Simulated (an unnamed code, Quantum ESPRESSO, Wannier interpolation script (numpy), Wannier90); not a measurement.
# Spin Hall response of 2H NiTe2 monolayer, part 3 of 3

Aim: the intrinsic spin Hall conductivity of 2H NiTe2 monolayer and its change with filling.

Quantum ESPRESSO and Wannier90; PBE, plane waves, spinors with spin–orbit coupling; Wannier interpolation.

So far. Step 4 (Self-consistent run): The run, held to time reversal, converged; its Fermi energy lies at 1.91 eV on this program's zero.

## (10) Berry-phase sums

Level of this step: Wannier interpolation of PBE plane-wave DFT on spinors with spin-orbit coupling, PseudoDojo norm-conserving fully relativistic potentials; rigid bands, intrinsic parts (Wannier interpolation script (numpy)).

Now the model is summed over the zone. Several meshes show the convergence; the finer ones use the symmetry of the state to skip equivalent points.

A script takes Wannier90's subspace and gauge as they are, with no iterations of its own, and reads the exact spin matrices. Pairs of states closer than 0.02 eV are damped in the spin and orbital sums (the key broadening serves the optics alone). Meshes are rounded to multiples of the Wannier mesh, and the results are averaged over the point group, which imposes its zeros and equalities. The cell holds 16.4 Å along the normal, vacuum included. Logs give S/cm of that cell; tables and results give the sheet's conductance, and components with a current or field along the normal have no meaning.

berry.in reads:

```
seed = w
model = wannier90
reduce_mesh = true
fermi_energy = 1.90764
temperature = 300
threads = 4
electrons = 22
meshes = 52 52 1  108 108 1  164 164 1
outer_window = -12.08 18.99
frozen_window = -12.08 4.37
broadening = 0.2
plane = -0.5 -0.5 -0.0  1 0 0  0 1 0
plane_points = 61
node_window = 0.2
node_mesh = 14
```

On the command line:

```
$ python berry.py berry.in
```

The program printed:

```text
Wannier interpolation of Berry-phase quantities

 bands 94, functions 28, k-points 16 (4 4 1), neighbours 8
 states in the outer window: 82 to 92; frozen: 26 to 26
 subspace: Omega_I = 31.3994 A^2 [...]; least singular value of the projections 4.56e-01; [...]; share on the trial orbitals 0.9445
 total spread 37.7370 A^2
   n      centre (A)                     spread (A^2)
   1   -0.0003    0.0047    8.1950     2.2065
   2   -0.0003    0.0047    8.1950     2.2065
   3    0.0000    0.0002    8.1950     0.6121
   4    0.0000    0.0002    8.1950     0.6121
   5   -0.0001   -0.0067    8.1950     0.5724
   6   -0.0001   -0.0067    8.1950     0.5724
[...]
sums are averaged over 24 operations of the point group (12 with time reversal)
 Fermi level of the model for 22 electrons at 300 K: 1.9280 eV (+20 meV from the typed one)
 model ready after 1 s

 anomalous Hall conductivity at the Fermi level (S/cm)
   mesh            T = 0: yz          zx          xy    |  T: yz          zx          xy       seconds   points summed
   52   52    1          0.0         0.0         0.0  |         0.0         0.0         0.0       1.0      2704
  108  108    1          0.0         0.0         0.0  |         0.0         0.0         0.0       0.5      1200
  164  164    1          0.0         0.0         0.0  |         0.0         0.0         0.0       0.9      2576
 mesh 52 52 1: spin Hall z:xy x:yz y:zx     183.1      -8.6      33.0; orbital     573.3    -150.4    -113.0; Nernst   0.000   0.000   0.000
 mesh 108 108 1: spin Hall z:xy x:yz y:zx     181.4      -8.6      32.7; orbital     572.5    -150.4    -113.0; Nernst   0.000   0.000   0.000
 mesh 164 164 1: spin Hall z:xy x:yz y:zx     181.7      -8.7      32.8; orbital     572.6    -150.4    -112.8; Nernst   0.000   0.000   0.000
 largest part removed by the averaging on the shifted mesh 52 52 1 (noise of model and mesh): ahc 0, shc 1, ohc 3

 at the Fermi level, T = 300 K: states below 22.000, density of states 1.449 /eV a cell
[...]
plasma energies xx yy zz (eV):    2.960    2.960    0.000
[...]
spin Hall conductivity ((hbar/e) S/cm); rows current, columns field
   x         0.0        0.0        0.0
             0.0        0.0       -8.7
             0.0      -32.8        0.0
   y         0.0        0.0        8.7
             0.0        0.0        0.0
            32.8        0.0        0.0
   z         0.0      181.7        0.0
          -181.7        0.0        0.0
             0.0        0.0        0.0
 orbital (atom-centred) Hall conductivity ((hbar/e) S/cm); rows current, columns field
   x         0.0        0.0        0.0
             0.0        0.0     -150.4
             0.0      112.8        0.0
   y         0.0        0.0      150.4
             0.0        0.0        0.0
          -112.8        0.0        0.0
   z         0.0      572.6        0.0
          -572.6        0.0        0.0
             0.0        0.0        0.0
[...]
curvature map on 61 x 61 points: largest |Omega| x y z (A^2)        0.0        0.0       30.5

 touching points of neighbouring bands within 0.2 eV: 0 found (0 s; the search isn't exhaustive)
    k (fractional)              lower band  E-EF (eV)  Chern number

 done after 5 s
```

Run time: 5.2 s. Hardware: 4 threads of Intel Xeon Platinum 8375C at 2.90GHz (Ice Lake), shared host; peak memory 0.14 GiB; 13 s of CPU time.

Counting electrons on the dense mesh moves the Fermi energy by +20 meV from the typed one; the mesh and smearing of the self-consistent run and the miss of the model all enter. All sums of the script use the moved value.

The model follows the run's bands within 1.5 eV of the Fermi energy to 32 meV r.m.s. and 140 meV at worst, inside the 50 and 400 meV that were set as limits.

On the meshes from coarse to fine the spin Hall component z:xy at 300 K reads 0.775, 0.767 and 0.769 (hbar/e) e²/h. The last step changes it by under 1 %, so at the Fermi energy the sum has settled for this model.

T = 300 K, mesh [164, 164, 1]. Table of spin Hall conductivity, z:xy by shift of the Fermi energy, zero at the neutral filling:

```
shift of the Fermi energy (eV)  spin Hall conductivity, z:xy ((hbar/e) e²/h)
                         -1.50                                         0.289
                         -1.40                                         0.228
                         -1.35                                         0.162
                         -1.25                                        -0.038
                         -1.20                                        -0.089
                         -1.10                                        -0.063
                         -1.00                                         0.033
                         -0.95                                         0.088
                         -0.85                                         0.178
                         -0.75                                         0.251
                         -0.70                                         0.271
                         -0.60                                         0.284
                         -0.55                                         0.283
                         -0.45                                         0.287
                         -0.35                                         0.305
                         -0.30                                         0.324
                         -0.20                                         0.394
                         -0.10                                         0.535
                         -0.05                                         0.641
                          0.00                                         0.769
                          0.05                                         0.898
                          0.10                                         0.987
                          0.20                                          1.01
                          0.30                                          1.07
                          0.35                                          1.11
                          0.45                                          1.12
                          0.55                                          1.02
                          0.60                                         0.977
                          0.70                                         0.898
                          0.75                                         0.859
                          0.85                                         0.782
                          0.95                                         0.531
                          1.00                                         0.248
                          1.10                                          0.51
                          1.20                                         0.616
                          1.25                                         0.572
                          1.35                                         0.429
                          1.40                                         0.344
                          1.50                                         0.181
```

Sign(Ω) log10(1 + |Ω|/Å²), Ω along z of the filled states over k along [1.0, 0.0, 0.0] and k along [0.0, 1.0, 0.0].

Values, 12 rows by 16 columns, each cell a mean:
```
-0.04  0.18  0.37  0.36  0.25  0.49  0.30  0.11 -0.12 -0.32 -0.47 -0.06 -0.08 -0.31 -0.40 -0.21
-0.31 -0.09  0.08  0.21  0.29  0.26  0.17  0.06 -0.10 -0.31 -0.47 -0.11 -0.12 -0.12 -0.22 -0.42
-0.35 -0.34 -0.05 -0.01 -0.42 -0.84 -0.64 -0.17  0.00 -0.22 -0.48 -0.10 -0.10 -0.12 -0.11 -0.10
-0.25 -0.51  0.05  0.55  0.15 -0.61 -0.55 -0.34  0.36  0.49 -0.13 -0.39 -0.19 -0.18 -0.19 -0.16
-0.42 -0.37  0.08  0.92  0.96 -0.26  0.29  0.12 -0.12  0.71  0.93  0.05 -0.36 -0.41 -0.43 -0.43
-0.15 -0.12 -0.03  0.32  0.52 -0.35  0.07 -0.01  0.05 -0.28  0.47  0.39  0.01 -0.10 -0.14 -0.16
 0.16  0.14  0.10 -0.01 -0.39 -0.47  0.28 -0.05  0.01 -0.07  0.35 -0.52 -0.32  0.03  0.12  0.15
 0.43  0.43  0.41  0.36 -0.05 -0.93 -0.71  0.12 -0.12 -0.29  0.26 -0.96 -0.92 -0.08  0.37  0.42
 0.16  0.19  0.18  0.19  0.39  0.13 -0.49 -0.36  0.34  0.55  0.61 -0.15 -0.55 -0.05  0.51  0.25
 0.10  0.11  0.12  0.10  0.10  0.48  0.22  0.00  0.17  0.64  0.84  0.42  0.01  0.05  0.34  0.35
 0.42  0.22  0.12  0.12  0.11  0.47  0.31  0.10 -0.06 -0.17 -0.26 -0.29 -0.21 -0.08  0.09  0.31
 0.21  0.40  0.31  0.08  0.06  0.47  0.32  0.12 -0.11 -0.30 -0.49 -0.25 -0.36 -0.37 -0.18  0.04
```
Columns: k along [1.0, 0.0, 0.0] from -0.5 to 0.5; rows upwards: k along [0.0, 1.0, 0.0] from -0.5 to 0.5.

## (11) By hand

The log gives 181.7 (ħ/e) × S/cm for a cell 16.39 Å high. A sheet's conductance is that value times the height: 181.7 S/cm × 16.39×10⁻⁸ cm = 2.978×10⁻⁵ S. One quantum is e²/h = 3.874×10⁻⁵ S, so the sheet carries 0.769 (ħ/e) × e²/h, whatever the vacuum.

## (12) Outcome

- spin Hall conductivity z:xy (spin:current,field) at 300 K: 0.769 (hbar/e) e²/h
- Wannier functions: 28, miss along the path 32 meV r.m.s. near the Fermi energy

The spin Hall conductivity z:xy is 0.769 (hbar/e) e²/h. Within ±1.0 eV this spin Hall component is largest in size, about 1.1, with the Fermi energy shifted by 0.40 eV; away from zero shift the mesh wasn't checked. The curvature on the map reaches about 31 Å². Only the intrinsic part is computed; wherever there are carriers, scattering adds side-jump and skew parts of either sign.

[Logs and program files are shortened in this print: banners, set-up blocks, solver, clock and traceback lines can be left out without a mark of their own.]

[Logs are printed without paths, hosts, clocks, repeated set-up lines and the standing remarks that a program may print on its own settings, such as how far it seeks lower states.]

[Hosts, paths, dates, database ids (printed as entryN), source tags and the programs' standing remarks are cut or masked in the printed files.]

[Where a cell is said to come from a database of computed structures, the database is the Materials Project.]

[Lattice constants of own cells that a recipe calls measured were typed without a cited source.]

[This study's Quantum ESPRESSO runs used version 7.5.]
